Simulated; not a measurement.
# SnS2/SnS2 (1T multilayer): the gap up the ladder of methods

Wanted: a ladder of band gaps for SnS2/SnS2 (1T multilayer), cheapest first.

Main program and level: unnamed code; density functionals, hybrids and G0W0, plane waves, PAW.

## (1) Starting point

The cell holds 6 atoms: 2 Sn and 4 S. Cell: a = 3.669 Å, b = 3.669 Å, c = 40.700 Å, α = 90.0°, β = 90.0°, γ = 120.0°. Regions: layer 1 (SnS2), 3 atoms (1 Sn and 2 S); layer 2 (SnS2), 3 atoms (1 Sn and 2 S). Vacuum lies along c.

The structure was relaxed with PBE-D3(BJ). At the settings of the band run the largest force is still 0.09 eV/Å. The runs that relaxed it are not among those shown. The Coulomb interaction is cut off across the vacuum.

## (2) PBE on the 6×6×1 mesh

Levels along a band path, at the cheap level, show where the edges lie and whether the meshes to come will hold them.

This step: DFT, PBE, plane waves, PAW; PAW set soft_1.

File input.yaml:

```yaml
crystal:
  lattice:
    - [3.6694479733, 0.0, 0.0]
    - [-1.8347239866, 3.1778351627, 0.0]
    - [0.0, 0.0, 40.7]
  atoms:
    - { symbol: Sn, position: [0.0, 0.0, 0.4286956786] }
    - { symbol: S, position: [0.3333333333, 0.6666666667, 0.4650319667] }
    - { symbol: S, position: [0.6666666667, 0.3333333333, 0.3923029132] }
    - { symbol: Sn, position: [0.0, 0.0, 0.5713043214] }
    - { symbol: S, position: [0.3333333333, 0.6666666667, 0.6076970868] }
    - { symbol: S, position: [0.6666666667, 0.3333333333, 0.5349680333] }
  periodic: [true, true, false]
kpoints:
  mp_grid: { grid: [6, 6, 1] }
  band_path:
    path:
      - [0, 0, 0]
      - [0.5, 0, 0]
      - [0.3333333333333, 0.3333333333333, 0]
      - [0, 0, 0]
    npoints: 10
hamiltonian:
  xc: pbe
  pseudopotentials: { kind: paw, paw: { folder: soft_1 } }
scf:
  occupations: { method: fermi_dirac, width: 0.02 }
  n_extra_bands: 6
output:
  eigenvalues: true
  forces: true
  stress: true
  write_density: true
  write_potential: true
  elf: true
  volumetric_format: npy
```

On the command line:

```bash
$ dft run input.yaml --threads 3 --pin off --max-ram 92160MiB --backend cuda --events-out ev --progress --plain --runs-dir out --devices 1 --max-vram 13GiB
```

Numbers of over 12 decimals in the logs are rounded to 6 here.

What it wrote:

```text
scf.n_extra_bands = 6 over 26 filled bands (N_el = 52.0): the run solves 32 bands
GPUs: using 1 of 1 available (devices: 1).
Engine: dft, x86_64-unknown-linux-gnu
Pseudopotentials: kind: paw
Pseudopotential: Sn, paw, valence charge 14, recommended cutoff 420 eV (normal), soft_1/Sn.paw
Pseudopotential: S, paw, valence charge 6, recommended cutoff 420 eV (normal), soft_1/S.paw
Functional definition: PBE
  parameter kappa = 0.804
  parameter beta = 0.066725
  exchange = pbe_x(kappa = kappa, mu = beta*pi^2/3)
  correlation = pbe_c(beta = beta)
device memory: the entry about to start is reckoned to put 5.9 GiB on a device that reports 49.1 GiB free (of which the cap on the GPU budget leaves the run 13.0 GiB)
GPU FFT provider: cuFFT
GPU libraries: cuBLAS 13.8.2, cuFFT 12.4.0, cuSOLVER 12.3.4
Crystal: 6 atoms, lattice volume = 474.599 Å³
Basis set: ecut = 420 eV, 9221 PW (Γ), exchange–correlation on 50×50×576 points (8 copies of the dense FFT grid, shifted against one another)
Bands: 32, of which v1, the nominal top of the filled ones, is band 26 counted from 1 (25 counted from 0)
Symmetry: 12 space group operations
Space group: P-3m1 (ITA 164), of the structure as read, at distance tolerance 7.8e-5 Å
k-points: 7 of 36
Non-local potential: Sn, projectors of the file, l = 0: 2, l = 1: 2, l = 2: 2, l = 3: 1
Non-local potential: S, projectors of the file, l = 0: 2, l = 1: 2, l = 2: 1
PAW form: soft (Blöchl's): semilocal exchange-correlation on the pseudo side does not see the compensation charge
PAW one-centre angular grid: Sn, 590 points (default); XC on 64 Gauss nodes
PAW one-centre angular grid: S, 110 points (default); XC on 64 Gauss nodes
Initial density: superposition of atomic densities (neutral atoms: chi_scale 0, normalization atom)
Initial wavefunctions: pseudopotential atomic-orbital guess
GPU buffer pool allocated for 180000 grid points (all kernels)
GPU transforms: local potential and band sums: pruned to the plane-wave sphere, on 25×25×288
Functional: x = pbe(κ = 0.804, μ = 0.219515), c = pbe(β = 0.066725)
SCF iter   1: F=—  HF=-15660.062102 eV  |F-HF|=—  |Δ(HF+E_count)|=         —  Δρ=2.18e-2  dr2=3.57e0  ethr=3.10e-3  ⟨swp⟩=18.1  Hψ=1928  notcnv=0
preconditioner: auto → Resta (q_TF=auto, 1.887 Å⁻¹)  ε∞=1.7  [insulator: Δε(μ)=1.998 eV  Ē_g=15.122 eV  σ=0.020 eV  W_gap=1.00  n_scr=24 (ndim 8)  ℏωp=12.3 eV  f_vac=0.692  D(μ)=0.00/eV (n_scr^D=0)  ε∞_Penn≈1.7  vacuum switching on, ρ_ref=1.7e-2 e/Å³]
SCF iter   2: F=—  HF=-15659.075897 eV  |F-HF|=—  |Δ(HF+E_count)|=   9.86e-1  Δρ=9.05e-3  dr2=3.39e-1  ethr=3.10e-3  ⟨swp⟩=5.0  Hψ=631  notcnv=0  defer=13
SCF iter   3: F=—  HF=-15659.033110 eV  |F-HF|=—  |Δ(HF+E_count)|=   4.28e-2  Δρ=4.34e-3  dr2=6.39e-2  ethr=6.53e-4  ⟨swp⟩=4.0  Hψ=438  notcnv=0  defer=13
SCF iter   4: F=—  HF=-15659.033307 eV  |F-HF|=—  |Δ(HF+E_count)|=   1.97e-4  Δρ=1.19e-3  dr2=1.49e-2  ethr=1.23e-4  ⟨swp⟩=3.7  Hψ=450  notcnv=0  defer=13
SCF iter   5: F=—  HF=-15659.037807 eV  |F-HF|=—  |Δ(HF+E_count)|=   4.50e-3  Δρ=1.03e-3  dr2=4.26e-2  ethr=2.86e-5  ⟨swp⟩=5.0  Hψ=478  notcnv=0  defer=13  recentre
SCF iter   6: F=—  HF=-15659.032922 eV  |F-HF|=—  |Δ(HF+E_count)|=   4.88e-3  Δρ=3.38e-4  dr2=1.00e-3  ethr=2.86e-5  ⟨swp⟩=4.0  Hψ=377  notcnv=0  defer=13
SCF iter   7: F=—  HF=-15659.032953 eV  |F-HF|=—  |Δ(HF+E_count)|=   3.06e-5  Δρ=9.03e-5  dr2=1.30e-4  ethr=1.92e-6  ⟨swp⟩=3.3  Hψ=436  notcnv=0  defer=13
SCF iter   8: F=—  HF=-15659.032963 eV  |F-HF|=—  |Δ(HF+E_count)|=   1.00e-5  Δρ=3.98e-5  dr2=1.96e-5  ethr=2.51e-7  ⟨swp⟩=2.6  Hψ=370  notcnv=0  defer=13
SCF iter   9: F=—  HF=-15659.033129 eV  |F-HF|=—  |Δ(HF+E_count)|=   1.66e-4  Δρ=1.90e-5  dr2=4.66e-6  ethr=3.77e-8  ⟨swp⟩=3.0  Hψ=445  notcnv=0  defer=13
SCF iter  10: F=—  HF=-15659.033129 eV  |F-HF|=—  |Δ(HF+E_count)|=   6.74e-7  Δρ=9.49e-6  dr2=1.16e-6  ethr=8.96e-9  ⟨swp⟩=2.7  Hψ=408  notcnv=0  defer=13
SCF iter  11: F=-15659.033128 eV  HF=-15659.033128 eV  |F-HF|=1.18e-8  |Δ(HF+E_count)|=   1.23e-7  Δρ=1.55e-6  dr2=1.51e-8  ethr=1.92e-10  ⟨swp⟩=28.9  Hψ=3094  notcnv=0
SCF 1 converged in 11 iterations: F = -15659.033128 eV  dr2 = 1.51e-8
[...]
device memory: the entry about to start is reckoned to put 4.0 GiB on a device that reports 43.0 GiB free (of which the cap on the GPU budget leaves the run 13.0 GiB)
NSCF: frozen V_eff on 31 k-points
SCF converged after 11 iterations
Free energy (F): -15659.033128 eV
Harris-Foulkes:  -15659.033128 eV  (|F-HF|=1.18e-8)
Internal energy: -15659.033128 eV  (E = F + TS)
E sigma→0 (E₀):  -15659.033128 eV
Fermi energy:    -5.971483 eV
--- Per-component energies (eV) ---
  E_band       = -918.570694
  E_kinetic    = 757.796132
  E_local      = -141501.814371  (includes V_loc(G=0)·N_el)
  E_nonlocal   = 428.751403
  E_hartree    = 70288.847006
  E_xc         = -604.570490
  E_vxc        = -488.045127  (∫ρ·V_xc dr)
  E_paw        = -11178.214921  (= ΣΔE_a)
  E_vpaw       = -692.956970  (= ΣTr[D̂ρ^β])
  E_aug_tail   = 0.000589  (compensation charges beyond the density's cutoff)
  E_ewald      = 66150.171524
  E_smearing   = -0.000000  (= −TS)
  E_closure    = 0.000000  (closes the sum)
  Σ components = -15659.033128   (vs F -15659.033128, Δ=0.00e0)
--- Forces (eV/Å), atoms counted from 1 ---
  atom   1  Sn    -0.00000000     0.00000000    -0.06693036
  atom   2  S     -0.00000000     0.00000000    -0.02512756
  atom   3  S      0.00000000    -0.00000000    -0.08854441
  atom   4  Sn     0.00000000    -0.00000000     0.06693036
  atom   5  S     -0.00000000     0.00000000     0.08854441
  atom   6  S      0.00000000    -0.00000000     0.02512756
  max |Σ_I F_I| component: 3.56e-17 eV/Å
--- 2D stress c σ (N/m, compression-positive) ---
        2.416338      -0.000000       0.000000
       -0.000000       2.416338       0.000000
        0.000000       0.000000       0.000000
  P = ½ c Tr σ = 2.4163 N/m
--- Band table (eV; the first three rows and the last of 7) ---
  k-point 0: bands = [... 22 lower, -6.9276, -6.9276, -6.8513, -6.8513, -4.5600, -3.9085, -2.9592, -2.9228, ... 2 higher]
  k-point 1: bands = [... 22 lower, -7.6883, -6.9201, -6.8653, -6.7394, -3.9406, -3.7450, -2.1458, -1.9347, ... 2 higher]
  k-point 2: bands = [... 22 lower, -7.4796, -7.0595, -7.0505, -6.8640, -4.8181, -4.5408, -1.9033, -1.7706, ... 2 higher]
  k-point 6: bands = [... 22 lower, -7.7313, -7.7313, -7.1411, -7.1411, -4.4157, -3.8543, -0.9773, -0.9773, ... 2 higher]
```

Elapsed: 9 s, on 1 × NVIDIA H100 80GB HBM3 (shared by 6 runs) with 3 threads of AMD EPYC 7R13 (Zen 3), shared host; peak memory 1.1 GiB; 16 s of CPU time.

Reading the cycles: dr2 is the Hartree energy of the density residual (eV), the measure of convergence; HF is the Harris–Foulkes estimate of the energy, which meets the free energy F at convergence.

Numbers from this step:

```
filled bands                    : 26
gap                             : 1.519 eV
valence top at                  : k = (0.150, 0.000, 0.000)
conduction bottom at            : M
least direct gap                : 1.734 eV
cell height                     : 40.70 Å
thickness between outer atoms   : 8.767 Å
ionisation potential (top face) : 6.739 eV
electron affinity (top face)    : 5.220 eV
```

The gap is indirect, with the least direct gap 0.21 eV higher.

## (3) PBE+SOC on the 6×6×1 mesh

The many-body steps leave out spin-orbit coupling, so its effect is taken from a two-component run, with twice the bands.

This step: DFT, PBE with spin-orbit coupling, plane waves, PAW; PAW set soft_1.

input.yaml: that of step 2 with these lines changed.

```diff
@@ -17,13 +17,16 @@
     path:
-      - [0, 0, 0]
-      - [0.5, 0, 0]
-      - [0.3333333333333, 0.3333333333333, 0]
-      - [0, 0, 0]
-    npoints: 10
+      - [0.0, 0.0, 0.0]
+      - [0.5, 0.0, 0.0]
+      - [0.3333333333, 0.3333333333, 0.0]
+      - [0.15, 0.0, 0.0]
+    npoints: 1
 hamiltonian:
   xc: pbe
-  pseudopotentials: { kind: paw, paw: { folder: soft_1 } }
+  pseudopotentials: { kind: paw_fr, paw: { folder: soft_1 } }
 scf:
-  occupations: { method: fermi_dirac, width: 0.02 }
-  n_extra_bands: 6
+  occupations: { method: fixed }
+  n_extra_bands: 12
+magnetization:
+  noncollinear: true
+  spin_orbit: true
 output:
@@ -32,5 +35 @@
   stress: true
-  write_density: true
-  write_potential: true
-  elf: true
-  volumetric_format: npy
```

What it wrote:

```text
[...]
GPUs: using 1 of 1 available (devices: 1).
[...]
non-collinear run that drives no moment, with spin-orbit: no starting moment large enough to seed its density (crystal.atoms[].spin), no starting occupations that ask for one, no magnetisation constraint and no magnetic field, so the semilocal B_xc is pinned to zero
[...]
GPU FFT provider: cuFFT
GPU libraries: cuBLAS 13.8.2, cuFFT 12.4.0, cuSOLVER 12.3.4
Crystal: 6 atoms, lattice volume = 474.599 Å³
Basis set: ecut = 420 eV, 9221 PW (Γ), exchange–correlation on 50×50×576 points (8 copies of the dense FFT grid, shifted against one another)
Bands: 64, of which v1, the nominal top of the filled ones, is band 52 counted from 1 (51 counted from 0)
Symmetry: 12 space group operations + 12 with time reversal
[...]
k-points: 7 of 36
[...]
atom   2  S     -0.00000000     0.00000000    -0.02868144
  atom   3  S      0.00000000    -0.00000000    -0.08501457
  atom   4  Sn     0.00000000    -0.00000000     0.06675334
  atom   5  S      0.00000000     0.00000000     0.08501457
  atom   6  S      0.00000000    -0.00000000     0.02868144
  max |Σ_I F_I| component: 4.60e-17 eV/Å
--- 2D stress c σ (N/m, compression-positive) ---
        2.377693      -0.000000       0.000000
       -0.000000       2.377693       0.000000
        0.000000       0.000000       0.000000
  P = ½ c Tr σ = 2.3777 N/m
--- Band table (eV; the first three rows and the last of 7) ---
  k-point 0: bands = [... 48 lower, -6.8723, -6.8723, -6.8259, -6.8259, -4.5541, -4.5541, -3.9030, -3.9030, ... 8 higher]
  k-point 1: bands = [... 48 lower, -6.8613, -6.8613, -6.7343, -6.7343, -3.9382, -3.9382, -3.7418, -3.7418, ... 8 higher]
  k-point 2: bands = [... 48 lower, -7.0457, -7.0457, -6.8595, -6.8595, -4.8136, -4.8136, -4.5376, -4.5376, ... 8 higher]
  k-point 6: bands = [... 48 lower, -7.1461, -7.1461, -7.1332, -7.1332, -4.4111, -4.4111, -3.8495, -3.8495, ... 8 higher]
[key lines of the parts left out:]
SCF converged after 11 iterations
Magnetization: |M| = 0.0000 μB,  M = (+0.0000, +0.0000, +0.0000) μB
Free energy (F): -15663.326837 eV
Fermi energy:    -6.734256 eV
```

Wall time 13 s (1 × NVIDIA H100 80GB HBM3 (shared by 6 runs) with 3 threads); peak memory 1.1 GiB.

This step gave:

- gap: 1.520 eV
- valence top at: k = (0.150, 0.000, 0.000)
- conduction bottom at: M
- least direct gap: 1.737 eV
- cell height: 40.70 Å
- thickness between outer atoms: 8.767 Å
- ionisation potential (top face): 6.734 eV
- electron affinity (top face): 5.214 eV

The gap is that of PBE.

## (4) HSE06 on the 6×6×1 mesh

The screened hybrid is the usual rung above semilocal functionals: a quarter of exact exchange, cut off beyond a few ångström.

This step: DFT, HSE06, plane waves, PAW; PAW set soft_1.

input.yaml: that of step 3 with these lines changed.

```diff
@@ -23,13 +23,8 @@
 hamiltonian:
-  xc: pbe
-  pseudopotentials: { kind: paw_fr, paw: { folder: soft_1 } }
+  xc: hse06
+  pseudopotentials: { kind: paw, paw: { folder: soft_1 } }
 scf:
   occupations: { method: fixed }
-  n_extra_bands: 12
-magnetization:
-  noncollinear: true
-  spin_orbit: true
+  n_extra_bands: 6
 output:
   eigenvalues: true
-  forces: true
-  stress: true
```

What it wrote:

```text
[...]
GPUs: using 1 of 1 available (devices: 1).
[...]
davidson cushion auto → on  (no smearing: the cushion is to keep the highest requested band from converging to the state above it; pin scf.eigensolver.cushion to override)
[...]
GPU FFT provider: cuFFT
GPU libraries: cuBLAS 13.8.2, cuFFT 12.4.0, cuSOLVER 12.3.4
Crystal: 6 atoms, lattice volume = 474.599 Å³
Basis set: ecut = 420 eV, 9221 PW (Γ)
[...]
k-point 0: bands = [... 22 lower, -7.5631, -7.5631, -7.4803, -7.4803, -4.2822, -3.6128, -2.6651, -2.6252, ... 2 higher]
  k-point 1: bands = [... 22 lower, -8.4312, -7.6154, -7.4949, -7.3587, -3.6370, -3.4217, -1.7951, -1.5633, ... 2 higher]
  k-point 2: bands = [... 22 lower, -8.2319, -7.7647, -7.6993, -7.4975, -4.5955, -4.2990, -1.5326, -1.4070, ... 2 higher]
  k-point 6: bands = [... 22 lower, -8.4820, -8.4820, -7.8421, -7.8421, -4.1468, -3.5169, -0.5466, -0.5466, ... 2 higher]
  the weakly bound empty levels are not read free of the cell's end (exact_exchange)
[key lines of the parts left out:]
Free energy (F): -15669.452822 eV
Fermi energy:    -7.358743 eV
```

It took 33 s on 1 × NVIDIA H100 80GB HBM3 (shared by 6 runs) with 3 threads; peak memory 1.7 GiB.

Numbers from this step:

```yaml
gap: 2.335 eV
valence_top_at: k = (0.150, 0.000, 0.000)
conduction_bottom_at: M
least_direct_gap: 2.575 eV
ionisation_potential_top_face: 7.358 eV
electron_affinity_top_face: 5.023 eV
```

The gap stands +0.82 eV against PBE.

## (5) G0W0@PBE, 6×6×1 mesh, 631 empty bands, screening to 70 eV, PAW set soft_1 files

G0W0 replaces the xc potential by the self-energy, built once from these orbitals. Only a window of levels is corrected, while the sums run over the empty bands that the input names. This step takes PAW set soft_1 files.

This step: G0W0 on PBE, plane waves, PAW; PAW set soft_1.

input.yaml: that of step 4 with these lines changed.

```diff
@@ -15,11 +15,4 @@
   mp_grid: { grid: [6, 6, 1] }
-  band_path:
-    path:
-      - [0.0, 0.0, 0.0]
-      - [0.5, 0.0, 0.0]
-      - [0.3333333333, 0.3333333333, 0.0]
-      - [0.15, 0.0, 0.0]
-    npoints: 1
 hamiltonian:
-  xc: hse06
+  xc: pbe
   pseudopotentials: { kind: paw, paw: { folder: soft_1 } }
@@ -27,4 +20,8 @@
   occupations: { method: fixed }
-  n_extra_bands: 6
-output:
-  eigenvalues: true
+  convergence: { dr2_threshold: 1.0e-10 }
+gw:
+  n_empty_bands: 631
+  ecut_chi: 70.0
+  qp_bands: [v2, c2]
+  qp_kpoints: band_edges
+  screening: { model: contour_deformation }
```

What it wrote:

```text
GPUs: using 1 of 1 available (devices: 1).
[...]
GPU FFT provider: cuFFT
GPU libraries: cuBLAS 13.8.2, cuFFT 12.4.0, cuSOLVER 12.3.4
Crystal: 6 atoms, lattice volume = 474.599 Å³
Basis set: ecut = 420 eV, 9221 PW (Γ)
Bands: 32, of which v1, the nominal top of the filled ones, is band 26 counted from 1 (25 counted from 0)
Symmetry: 12 space group operations
[...]
k-points: 7 of 36
[...]
1    28     -3.7450   -11.8740    -3.4016   -16.0297  0.7504    -2.9764    -2.9909  root
[...]
6    25     -7.1411   -17.9407     2.2625   -15.1893  0.7230    -7.6367    -7.6299  root
     6    26     -7.1411   -17.9407     2.2625   -15.1893  0.7230    -7.6367    -7.6299  root
     6    27     -4.4157   -10.8551    -3.2036   -14.7455  0.7557    -3.7193    -3.7289  root
     6    28     -3.8542   -11.4887    -3.4941   -15.7577  0.7402    -3.0618    -3.0793  root
[key lines of the parts left out:]
SCF converged after 14 iterations
Free energy (F): -15659.033239 eV
Fermi energy:    -6.739415 eV
```

Wall time 62 s (1 × NVIDIA H100 80GB HBM3 (shared by 6 runs) with 3 threads); peak memory 2.4 GiB; 99 s of CPU time.

This step gave:

```
bands summed                                 : 657
plane waves in the screening matrix          : 673
G0W0 gap on the mesh                         : 2.530 eV
k of the valence top                         : 0, 0.1667, 0
k of the conduction bottom                   : 0, -0.5, 0
starting gap on the mesh                     : 1.520 eV
least direct G0W0 gap on the computed points : 2.775 eV
```

The gap on the mesh goes from 1.52 eV to 2.53 eV, a correction of +1.01 eV. Between the two edge states, bare exchange in place of the xc potential would open the gap by 5.92 eV, and correlation takes back 4.91 eV.

## (6) Gap and cost by level

Times are wall times on 1 × NVIDIA H100 80GB HBM3 (shared by 6 runs) with 3 threads of AMD EPYC 7R13 (Zen 3), shared host, good to a factor of about two. G0W0 rows are gaps on the mesh, lowered by the amount that the mesh misses the start's edges, a rough step that assumes the same correction there, and left as they are where G0W0 moved an edge. Each GW time includes its own self-consistent start, and the row with a band path holds that path's cost.

```
   level   mesh  empty bands, cutoff  gap (eV)  least direct gap (eV)  time
     PBE  6×6×1                    -      1.52                   1.73   9 s
 PBE+SOC  6×6×1                    -      1.52                   1.74  13 s
   HSE06  6×6×1                    -      2.34                   2.58  33 s
G0W0@PBE  6×6×1           631, 70 eV      2.53                      -  62 s
```

## (7) What came out

| Quantity | Value |
| --- | --- |
| PBE | 1.52 eV |
| PBE+SOC | 1.52 eV |
| HSE06 | 2.34 eV |
| G0W0@PBE | 2.53 eV (657 bands) |
| how G0W0 is read | gap on the mesh, lowered by the amount that the mesh misses the start's edges, a rough step that assumes the same correction there |
| known limits | not at the basis limit; coarse mesh for a sheet; no spin-orbit coupling |

In words: The lowest rung within 0.25 eV of G0W0@PBE is HSE06 (2.34 eV). Of the functionals, HSE06 lies nearest G0W0@PBE (−0.19 eV). Spin-orbit coupling changes the PBE gap by +0.001 eV; only rows marked SOC hold it. Bands and cutoff are finite, so the gap is not at the basis limit. The miss can reach some tenths of an eV and take either sign; the mesh is an error of its own. The mesh in the plane is coarse for a sheet; gap and any exciton binding can still move on denser ones.

[Paths, hosts, dates, memory and timing lines, banners, echoed tables and standing remarks are left out of the program output.]

[Logs are printed without paths, hosts, clocks, repeated set-up lines and the standing remarks that a program may print on its own settings, such as how far it seeks lower states.]

[Runs of the session that timed out or met a known fault of the program may be left out.]

[Cells called generated may have been cut or substituted from an entry of the Crystallography Open Database or the Materials Project.]

[Hosts, paths, dates, database ids (printed as entryN), source tags and the programs' standing remarks are cut or masked in the printed files.]
